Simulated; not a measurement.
**The perfect zigzag germanene nanoribbon (N = 2, H/H2 edges)**

Wanted: the relaxed geometry and the bands of the zigzag germanene nanoribbon (N = 2, H/H2 edges).

Main program and level: unnamed code; DFT PBE, plane waves, PAW; relaxation of a wire's period, in the first sound run; inputs show where later runs differ.

## 1. Starting point

The cell holds 7 atoms: 3 H and 4 Ge. Cell: a = 14.154 Å, b = 9.464 Å, c = 4.088 Å, α = 90.0°, β = 90.0°, γ = 90.0°. Vacuum lies along a and b. The structure's axis is c.

## 2. The relaxed wire

Band widths follow the bond lengths, so the wire is relaxed first. The atoms and the third cell vector are free; the box across stays fixed as vacuum. Moments are seeded so that a magnetic state can form if it lies lower. A Fermi-Dirac smearing is set since the result may be a metal. The pressure printed is a third of the stress's trace over the whole box, vacuum included; only the stress along the axis is relaxed.

input.yaml reads:

```yaml
crystal:
  lattice:
    - [14.154, 0.0, 0.0]
    - [0.0, 9.464, 0.0]
    - [0.0, 0.0, 4.0876399059]
  atoms:
    - { symbol: H, position: [0.247279921, 0.57079459, 0.0] }
    - { symbol: Ge, position: [0.353963544, 0.57079459, 0.0], spin: 0.5 }
    - { symbol: Ge, position: [0.68743818, 0.5, 0.0], spin: -0.5 }
    - { symbol: H, position: [0.752720079, 0.630177515, 0.0] }
    - { symbol: H, position: [0.752720079, 0.369822485, 0.0] }
    - { symbol: Ge, position: [0.437332203, 0.5, 0.5] }
    - { symbol: Ge, position: [0.604069521, 0.57079459, 0.5] }
magnetization:
  spin_polarized: true
kpoints:
  mp_grid: { grid: [1, 1, 20] }
scf:
  occupations: { method: fermi_dirac, width: 0.05 }
hamiltonian:
  xc: pbe
relax:
  cell: { fix: [a, b, alpha, beta, gamma] }
  max_steps: 60
```

Started as:

```console
> dft run input.yaml --threads 8 --pin off --max-ram 16384MiB --backend cpu --events-out ev --progress --plain --runs-dir out
```

Numbers of over 12 decimals in the logs are rounded to 6 here.

The program printed:

```text
Engine: dft, x86_64-unknown-linux-gnu
Pseudopotentials: kind: paw
Pseudopotential: H, paw, valence charge 1, recommended cutoff 420 eV (normal), H.paw
Pseudopotential: Ge, paw, valence charge 14, recommended cutoff 420 eV (normal), Ge.paw
Functional definition: PBE
  parameter kappa = 0.804
  parameter beta = 0.066725
  exchange = pbe_x(kappa = kappa, mu = beta*pi^2/3)
  correlation = pbe_c(beta = beta)
Crystal: 7 atoms, lattice volume = 547.553 Å³
Basis set: ecut = 420 eV, 10685 PW (Γ), exchange–correlation on 192×128×60 points (8 copies of the dense FFT grid, shifted against one another)
Bands: 37, of which v1, the nominal top of the filled ones, is band 30 counted from 1 (29 counted from 0)
Symmetry: 2 space group operations
Space group: Pm (ITA 6), of the structure as read, at distance tolerance 8.2e-5 Å
Magnetic group: BNS 6.18 (UNI 25), of the structure as read, at distance tolerance 8.2e-5 Å
k-points: 11 of 20
Non-local potential: H, projectors of the file, l = 0: 2, l = 1: 1
Non-local potential: Ge, projectors of the file, l = 0: 2, l = 1: 2, l = 2: 3, l = 3: 1
PAW form: soft (Blöchl's): semilocal exchange-correlation on the pseudo side does not see the compensation charge
PAW one-centre angular grid: H, 110 points (default); XC on 64 Gauss nodes
PAW one-centre angular grid: Ge, 590 points (default); XC on 64 Gauss nodes
Initial density: superposition of atomic densities (neutral atoms: chi_scale 0, normalization atom)
Starting moments: Σ|m| = 1 μB on 2 of 7 sites
Starting magnetic order: compensated ferrimagnet; no operation exchanges its spin sublattices
Initial wavefunctions: pseudopotential atomic-orbital guess
Functional: x = pbe(κ = 0.804, μ = 0.219515), c = pbe(β = 0.066725)
SCF iter   1: F=—  HF=-17225.503911 eV  |F-HF|=—  |Δ(HF+E_count)|=         —  Δρ=1.91e-2 (↑1.91e-2 ↓1.86e-2)  dr2=3.73e0  dr2_m=9.75e-1  M=0.027 μB ∫|m|=0.093 μB  β_m=0.30  ethr=3.10e-3  ⟨swp⟩=8.2  Hψ=3664  notcnv=0
preconditioner: auto → LDOS  [metal: Δε(μ)=0.024 eV  Ē_g=8.696 eV  σ=0.050 eV  W_gap=0.12  n_scr=58 (ndim 8)  ℏωp=6.9 eV  f_vac=0.661  D(μ)=2.08/eV (n_scr^D=8)]
spin=Collinear: LDOS preconditioning applied to the charge; magnetization (m = ρ↑ − ρ↓) channel mixes plain (no charge-response kernel on spin).
SCF iter   2: F=—  HF=-17224.936118 eV  |F-HF|=—  |Δ(HF+E_count)|=   5.68e-1  Δρ=1.32e-2 (↑1.32e-2 ↓1.28e-2)  dr2=1.82e0  dr2_m=4.82e-1  M=0.028 μB ∫|m|=0.079 μB  β_m=0.30  ethr=3.10e-3  ⟨swp⟩=2.3  Hψ=1098  notcnv=0  defer=44
SCF iter   3: F=—  HF=-17224.443448 eV  |F-HF|=—  |Δ(HF+E_count)|=   4.93e-1  Δρ=7.34e-3 (↑7.34e-3 ↓7.05e-3)  dr2=1.81e-1  dr2_m=2.40e-1  M=0.043 μB ∫|m|=0.081 μB  β_m=0.30  ethr=3.09e-3  ⟨swp⟩=3.5  Hψ=1168  notcnv=0  defer=44
SCF iter   4: F=—  HF=-17224.437232 eV  |F-HF|=—  |Δ(HF+E_count)|=   6.22e-3  Δρ=4.96e-3 (↑4.96e-3 ↓4.89e-3)  dr2=3.56e-2  dr2_m=1.18e-1  M=0.057 μB ∫|m|=0.084 μB  β_m=0.30  ethr=3.06e-4  ⟨swp⟩=3.7  Hψ=1354  notcnv=0  defer=38
SCF iter   5: F=—  HF=-17224.442179 eV  |F-HF|=—  |Δ(HF+E_count)|=   4.95e-3  Δρ=3.48e-3 (↑3.48e-3 ↓3.43e-3)  dr2=9.26e-3  dr2_m=5.88e-2  M=0.072 μB ∫|m|=0.092 μB  β_m=0.30  ethr=6.03e-5  ⟨swp⟩=2.0  Hψ=1021  notcnv=0  defer=38
SCF iter   6: F=—  HF=-17224.445984 eV  |F-HF|=—  |Δ(HF+E_count)|=   3.80e-3  Δρ=2.42e-3 (↑2.41e-3 ↓2.42e-3)  dr2=8.08e-4  dr2_m=2.92e-2  M=0.087 μB ∫|m|=0.103 μB  β_m=0.30  ethr=1.57e-5  ⟨swp⟩=2.0  Hψ=1026  notcnv=0  defer=38
Mixer restart at iter 6: flushing history
spin-set hold released at iteration 6 (site moments contracting): the magnetisation degrees of freedom join the quasi-Newton model from the next iteration; the mixer history was flushed
SCF iter   7: F=—  HF=-17224.447562 eV  |F-HF|=—  |Δ(HF+E_count)|=   1.58e-3  Δρ=1.71e-3 (↑1.70e-3 ↓1.71e-3)  dr2=5.09e-4  dr2_m=1.45e-2  M=0.101 μB ∫|m|=0.115 μB  β_m=0.65  ethr=1.37e-6  ⟨swp⟩=1.3  Hψ=869  notcnv=0  defer=38
SCF iter   8: F=—  HF=-17224.450077 eV  |F-HF|=—  |Δ(HF+E_count)|=   2.52e-3  Δρ=2.37e-4 (↑2.16e-4 ↓2.37e-4)  dr2=1.05e-4  dr2_m=2.49e-4  M=0.177 μB ∫|m|=0.193 μB  β_m=0.82  ethr=8.62e-7  ⟨swp⟩=2.0  Hψ=1472  notcnv=0  defer=38
SCF iter   9: F=—  HF=-17224.451317 eV  |F-HF|=—  |Δ(HF+E_count)|=   1.24e-3  Δρ=3.04e-4 (↑2.98e-4 ↓3.04e-4)  dr2=4.11e-4  dr2_m=4.38e-4  M=0.242 μB ∫|m|=0.265 μB  β_m=0.91  ethr=1.77e-7  ⟨swp⟩=2.6  Hψ=1449  notcnv=0  defer=38  recentre
SCF iter  10: F=-17224.454928 eV  HF=-17224.454334 eV  |F-HF|=5.93e-4  |Δ(HF+E_count)|=   3.02e-3  Δρ=4.12e-4 (↑4.11e-4 ↓4.12e-4)  dr2=1.76e-3  dr2_m=7.83e-4  M=0.351 μB ∫|m|=0.386 μB  β_m=0.91  ethr=1.77e-7  ⟨swp⟩=3.0  Hψ=1606  notcnv=0  defer=38
SCF iter  11: F=-17224.455246 eV  HF=-17224.467101 eV  |F-HF|=1.19e-2  |Δ(HF+E_count)|=   1.28e-2  Δρ=5.84e-4 (↑5.84e-4 ↓5.64e-4)  dr2=1.66e-2  dr2_m=1.05e-3  M=0.641 μB ∫|m|=0.723 μB  β_m=0.96  ethr=1.77e-7  ⟨swp⟩=3.8  Hψ=1884  notcnv=0  defer=38  recentre
SCF iter  12: F=-17224.452857 eV  HF=-17224.451676 eV  |F-HF|=1.18e-3  |Δ(HF+E_count)|=   1.54e-2  Δρ=3.06e-4 (↑2.91e-4 ↓3.06e-4)  dr2=4.97e-5  dr2_m=4.43e-4  M=0.252 μB ∫|m|=0.279 μB  β_m=0.71  ethr=1.77e-7  ⟨swp⟩=4.2  Hψ=2267  notcnv=0  defer=38  recentre
SCF iter  13: F=-17224.457161 eV  HF=-17224.469193 eV  |F-HF|=1.20e-2  |Δ(HF+E_count)|=   1.75e-2  Δρ=5.47e-4 (↑5.39e-4 ↓5.47e-4)  dr2=1.61e-2  dr2_m=8.55e-4  M=0.683 μB ∫|m|=0.777 μB  β_m=0.98  ethr=8.43e-8  ⟨swp⟩=4.8  Hψ=2485  notcnv=0  defer=38
SCF iter  14: F=-17224.468430 eV  HF=-17224.467891 eV  |F-HF|=5.39e-4  |Δ(HF+E_count)|=   1.30e-3  Δρ=2.74e-4 (↑2.51e-4 ↓2.74e-4)  dr2=3.99e-4  dr2_m=3.17e-4  M=0.641 μB ∫|m|=0.751 μB  β_m=0.75  ethr=8.43e-8  ⟨swp⟩=3.1  Hψ=1725  notcnv=0  defer=38
SCF iter  15: F=-17224.470361 eV  HF=-17224.470218 eV  |F-HF|=1.43e-4  |Δ(HF+E_count)|=   2.33e-3  Δρ=1.56e-4 (↑1.28e-4 ↓1.56e-4)  dr2=1.69e-4  dr2_m=9.43e-5  M=0.707 μB ∫|m|=0.838 μB  β_m=0.45  ethr=8.43e-8  ⟨swp⟩=3.1  Hψ=1682  notcnv=0  defer=38
SCF iter  16: F=-17224.470898 eV  HF=-17224.470720 eV  |F-HF|=1.78e-4  |Δ(HF+E_count)|=   5.02e-4  Δρ=1.34e-4 (↑1.34e-4 ↓1.20e-4)  dr2=2.30e-5  dr2_m=7.83e-5  M=0.799 μB ∫|m|=0.967 μB  β_m=0.94  ethr=8.43e-8  ⟨swp⟩=3.4  Hψ=1726  notcnv=0  defer=38
SCF iter  17: F=-17224.471044 eV  HF=-17224.471012 eV  |F-HF|=3.23e-5  |Δ(HF+E_count)|=   2.92e-4  Δρ=6.48e-5 (↑6.48e-5 ↓5.78e-5)  dr2=1.64e-5  dr2_m=1.79e-5  M=0.787 μB ∫|m|=0.948 μB  β_m=0.97  ethr=3.89e-8  ⟨swp⟩=3.0  Hψ=1652  notcnv=0  defer=38
[...]
relax step  12: F+E_penalty+E_count = -17224.70546255 eV  Δ(F+E_penalty+E_count) = +5.358e-5 eV  max|allowed force component| = 2.250e-2 eV/Å  Δτ_max = 0.0118 Å  P = -0.003 GPa  Ω = 545.744 Å³  energy of the carried Pulay correction = +1.714e-4 eV  fix = [a, b, alpha, beta, gamma]  reactions: a +0.009, b +0.013 GPa; gamma +0.009 GPa/rad  (10 SCF iters, accepted)
relax step  13: F+E_penalty+E_count = -17224.70574315 eV  Δ(F+E_penalty+E_count) = -2.806e-4 eV  max|allowed force component| = 1.525e-2 eV/Å  Δτ_max = 0.0084 Å  P = +0.015 GPa  Ω = 543.956 Å³  energy of the carried Pulay correction = +3.413e-4 eV  fix = [a, b, alpha, beta, gamma]  reactions: a +0.007, b +0.009 GPa; gamma -0.001 GPa/rad  (9 SCF iters, dr2 threshold 3.17e-8 eV, accepted)
relax step  14: F+E_penalty+E_count = -17224.70565984 eV  Δ(F+E_penalty+E_count) = +8.332e-5 eV  max|allowed force component| = 3.081e-2 eV/Å  Δτ_max = 0.0082 Å  P = -0.002 GPa  Ω = 544.587 Å³  energy of the carried Pulay correction = +2.812e-4 eV  fix = [a, b, alpha, beta, gamma]  (8 SCF iters, dr2 threshold 1.45e-8 eV, rejected (line search))
relax step  15: F+E_penalty+E_count = -17224.70581469 eV  Δ(F+E_penalty+E_count) = -7.154e-5 eV  max|allowed force component| = 2.290e-3 eV/Å  Δτ_max = 0.0036 Å  P = +0.007 GPa  Ω = 544.500 Å³  energy of the carried Pulay correction = +2.895e-4 eV  fix = [a, b, alpha, beta, gamma]  reactions: a +0.000, b +0.012 GPa; gamma +0.001 GPa/rad  (9 SCF iters, accepted)
Initial wavefunctions: pseudopotential atomic-orbital guess (no wavefunctions were taken with the density)
iter 1 solved again at ethr=1.20e-7 eV; its pass at ethr=3.10e-3 eV (dr2=7.07e-5 eV) is discarded
SCF iter   1: F=—  HF=-17224.705461 eV  |F-HF|=—  |Δ(HF+E_count)|=         —  Δρ=2.93e-6 (↑2.93e-6 ↓2.83e-6)  dr2=2.09e-8  dr2_m=1.13e-10  M=0.997 μB ∫|m|=1.193 μB  β_m=0.30  ethr=1.20e-7  ⟨swp⟩=3.0  Hψ=5720  notcnv=0
eigensolver tolerance schedule: the retry pair's looser diagonalisation over-reported the residual by 3386.37 of it (diagonalisation noise at 0.15 of the residual, at the tolerance the schedule requests for it); recorded, not acted on — ethr = c·dr2/N_el stays at c = 1.0e-1
preconditioner: auto → Resta (q_TF=auto, 1.884 Å⁻¹)  ε∞=1.7  [insulator: Δε(μ)=0.541 eV  Ē_g=8.295 eV  σ=0.050 eV  W_gap=0.99  n_scr=58 (ndim 8)  ℏωp=6.9 eV  f_vac=0.703  D(μ)=0.06/eV (n_scr^D=0)  ε∞_Penn≈1.7  vacuum switching on, ρ_ref=5.0e-3 e/Å³]
spin=Collinear: Resta preconditioning applied to the charge; magnetization (m = ρ↑ − ρ↓) channel mixes plain (no charge-response kernel on spin).
SCF iter   2: F=—  HF=-17224.705529 eV  |F-HF|=—  |Δ(HF+E_count)|=   6.78e-5  Δρ=2.05e-6 (↑2.05e-6 ↓1.96e-6)  dr2=9.12e-9  dr2_m=4.34e-11  M=0.997 μB ∫|m|=1.193 μB  β_m=0.52  ethr=3.54e-11  ⟨swp⟩=3.0  Hψ=1542  notcnv=0
SCF iter   3: F=—  HF=-17224.705529 eV  |F-HF|=—  |Δ(HF+E_count)|=   7.13e-8  Δρ=5.16e-7 (↑5.16e-7 ↓5.09e-7)  dr2=1.14e-9  dr2_m=6.07e-12  M=0.997 μB ∫|m|=1.193 μB  β_m=0.57  ethr=1.55e-11  ⟨swp⟩=2.0  Hψ=1466  notcnv=0
SCF iter   4: F=—  HF=-17224.705529 eV  |F-HF|=—  |Δ(HF+E_count)|=   3.78e-9  Δρ=1.36e-7 (↑1.28e-7 ↓1.36e-7)  dr2=1.77e-10  dr2_m=2.27e-12  M=0.997 μB ∫|m|=1.193 μB  β_m=0.56  ethr=1.93e-12  ⟨swp⟩=2.0  Hψ=1471  notcnv=0
SCF iter   5: F=—  HF=-17224.705529 eV  |F-HF|=—  |Δ(HF+E_count)|=  2.69e-10  Δρ=3.88e-8 (↑3.45e-8 ↓3.88e-8)  dr2=1.00e-10  dr2_m=1.00e-12  M=0.997 μB ∫|m|=1.193 μB  β_m=0.47  ethr=1.00e-12  ⟨swp⟩=4.0  Hψ=2394  notcnv=0
SCF iter   6: F=-17224.705529 eV  HF=-17224.705529 eV  |F-HF|=3.64e-12  |Δ(HF+E_count)|=  3.27e-11  Δρ=2.71e-8 (↑1.94e-8 ↓2.71e-8)  dr2=3.53e-12  dr2_m=4.67e-13  M=0.997 μB ∫|m|=1.193 μB  ethr=1.00e-12  ⟨swp⟩=4.0  Hψ=2193  notcnv=0
the starting moments, 1 μB in size (2 sites), cancel, and the state that the SCF closed on does not: its net magnetisation is 1.0e0 μB in size, over 0.1 of its absolute magnetisation of 1.1e0 μB.
SCF 16 converged in 6 iterations: F = -17224.705529 eV  dr2 = 3.53e-12
relax step  16: F+E_penalty+E_count = -17224.70552874 eV  Δ(F+E_penalty+E_count) = +2.860e-4 eV  max|allowed force component| = 2.282e-3 eV/Å  Δτ_max = 0.0000 Å  P = +0.006 GPa  Ω = 544.500 Å³  fix = [a, b, alpha, beta, gamma]  reactions: a -0.000, b +0.012 GPa; gamma +0.001 GPa/rad  stress off target by 7.60e-3 GPa on what of the cell is left free  SCF on the basis re-selected at this cell (its energy is not comparable with the rows above)  (6 SCF iters)
basis re-selected at this cell: Δ(F+E_penalty+E_count) = +2.860e-4 eV, ΔP = -0.000 GPa vs the last step (what re-selecting the basis moved, of the pressure what is left beyond the Pulay correction that the steps carried, after the strain that the cell walked since its last selection, with what the two solves' SCF thresholds leave and, on support functions, any second-order correction that the steps lacked; it is no m [...]
SCF converged after 6 iterations
Magnetization: 0.9972 μB (29.9986 up, 29.0014 down)
Absolute magnetization: 1.1994 μB (∫|ρ↑−ρ↓|, with the PAW one-centre terms)
Spin contamination: 0.0213 ħ² per cell (⟨S²⟩ above its minimum at these occupations)
Per-site moments (μB) at R_I (Å): [(0.00504406, 0.644976), (0.025873, 0.644976), (0.00399802, 0.639053), (-0.000870143, 0.639053), (0.039127, 0.641582), (-0.013853, 0.988873), (0.159899, 0.988873)]
Free energy (F): -17224.705529 eV
Harris-Foulkes:  -17224.705529 eV  (|F-HF|=3.64e-12)
Internal energy: -17224.704525 eV  (E = F + TS)
E sigma→0 (E₀):  -17224.705027 eV
Entropy (-TS):   -0.001004 eV (-0.143 meV/atom)
Fermi energy:    -2.345575 eV
--- Per-component energies (eV) ---
  E_band       = -1201.557222
  E_kinetic    = 480.284528
  E_local      = -23300.791244  (includes V_loc(G=0)·N_el)
  E_nonlocal   = 1677.084081
  E_hartree    = 10739.814457
  E_xc         = -324.897455
  E_vxc        = -287.046604  (∫ρ·V_xc dr)
  E_paw        = -8079.370853  (= ΣΔE_a)
  E_vpaw       = -1250.714506  (= ΣTr[D̂ρ^β])
  E_aug_tail   = -0.002522  (compensation charges beyond the density's cutoff)
  E_ewald      = 1583.174483
  E_smearing   = -0.001004  (= −TS)
  E_closure    = -0.000000  (closes the sum)
  Σ components = -17224.705529   (vs F -17224.705529, Δ=0.00e0)
--- Forces (eV/Å), atoms counted from 1 ---
  atom   1  H      0.00042769     0.00094587     0.00000000
  atom   2  Ge    -0.00152748    -0.00183606    -0.00000000
  atom   3  Ge     0.00077343     0.00010022     0.00000000
  atom   4  H      0.00037024    -0.00073568     0.00000000
  atom   5  H     -0.00066982     0.00083324    -0.00000000
  atom   6  Ge    -0.00010039     0.00228233    -0.00000000
  atom   7  Ge     0.00072710    -0.00158960     0.00000000
  max |Σ_I F_I| component: 7.55e-7 eV/Å
--- Stress (GPa, compression-positive) ---
       -0.000397      -0.001097       0.000000
       -0.001097       0.011696      -0.000000
        0.000000      -0.000000       0.007597
  P = ⅓ Tr σ = 0.0063 GPa (0.063 kbar)
--- Relaxed structure (15 steps of the walk, 12 accepted, 1 SCFs on fresh bases) ---
  F+E_penalty+E_count = -17224.70552874 eV   max|allowed force component| = 2.282e-3 eV/Å   (the final SCF, on the basis selected at the relaxed cell)
  cell:  # Å, volume = 544.5000 Å³
    - [14.154, 0, 0]
    - [0, 9.464, 0]
    - [0, 0, 4.064845]
  atoms:
    - { symbol: H, position: [0.255193, 0.517851, -1.3609022504399469e-17] }
    - { symbol: Ge, position: [0.358272, 0.577259, 1.66164799554765e-18] }
    - { symbol: Ge, position: [0.687416, 0.529412, 7.560181937407616e-18] }
    - { symbol: H, position: [0.783727, 0.607188, -5.9094070564592834e-18] }
    - { symbol: H, position: [0.710230, 0.368649, -3.017228523878884e-19] }
    - { symbol: Ge, position: [0.440402, 0.514213, 0.500000] }
    - { symbol: Ge, position: [0.600283, 0.597812, 0.500000] }
```

Elapsed: 55 s, on 8 threads of Intel Xeon Platinum 8559C (Emerald Rapids), shared host; peak memory 1.4 GiB; 6.8 min of CPU time.

The steps of the relaxation:

| step | energy less that of the first step (eV) | largest force component (eV/Å) | pressure (GPa) | volume (Å³) |
| --- | --- | --- | --- | --- |
| 1 | 0.0000 | 1.2987 | 0.04 | 547.55 |
| 2 | -0.1620 | 0.4092 | -0.10 | 548.05 |
| 3 | -0.2019 | 0.2395 | 0.02 | 541.78 |
| 4 | -0.2149 | 0.0865 | -0.03 | 545.08 |
| 5 | -0.2200 | 0.0445 | 0.00 | 545.74 |
| 6 | -0.2222 | 0.3244 | -0.03 | 546.98 |
| 7 | -0.2308 | 0.0322 | -0.01 | 545.68 |
| 8 | -0.2174 | 0.2116 | -0.02 | 540.92 |
| 9 | -0.2334 | 0.0197 | 0.00 | 544.77 |
| 10 | -0.2344 | 0.0556 | -0.02 | 544.36 |
| 11 | -0.2341 | 0.0861 | 0.04 | 544.33 |
| 12 | -0.2343 | 0.0225 | 0.00 | 545.74 |
| 13 | -0.2346 | 0.0152 | 0.02 | 543.96 |
| 14 | -0.2345 | 0.0308 | 0.00 | 544.59 |
| 15 | -0.2347 | 0.0023 | 0.01 | 544.50 |
| 16* | -0.2344 | 0.0023 | 0.01 | 544.50 |

Relaxation steps marked * repeat the geometry before them on a plane-wave basis chosen anew for their cell, so energy and pressure can jump there. Relaxation steps 8, 11, 14 were tried and not accepted.

Forces are held to the 2 operations that the run works with; a distortion that breaks them can't arise in this run.

| cell as run | before | after | change |
| --- | --- | --- | --- |
| c (Å) | 4.088 | 4.065 | -0.6 % |

The atoms that moved most (Å, along periodic axes as changes of fractional coordinates times the final cell, across vacuum about the mean position):

```csv
atom,dx,dy,dz,length
H5,-0.601,-0.011,0.000,0.602
H1,0.112,-0.501,0.000,0.513
H4,0.439,-0.218,0.000,0.490
Ge3,0.000,0.278,0.000,0.278
Ge7,-0.054,0.256,0.000,0.261
Ge6,0.043,0.135,0.000,0.141
Ge2,0.061,0.061,0.000,0.086
```

Numbers from this step:

```yaml
energy_at_zero_smearing: -17224.7050 eV
total_moment: 0.9972 μB
absolute_moment: 1.199 μB
cell_length_along_the_wire: 4.065 Å
```

Site moment by atom:

| atom | site moment (μB) |
| --- | --- |
| H1 | 0.005 |
| Ge2 | 0.026 |
| Ge3 | 0.004 |
| H4 | -0.001 |
| H5 | 0.039 |
| Ge6 | -0.014 |
| Ge7 | 0.160 |

The cell's length comes to 4.065 Å with an absolute moment of 1.20 μB a cell.

(Continued in part 2 of 4.)

[Logs are printed without paths, hosts, clocks, repeated set-up lines and the standing remarks that a program may print on its own settings, such as how far it seeks lower states.]

[Hosts, paths, dates, database ids (printed as entryN), source tags and the programs' standing remarks are cut or masked in the printed files.]
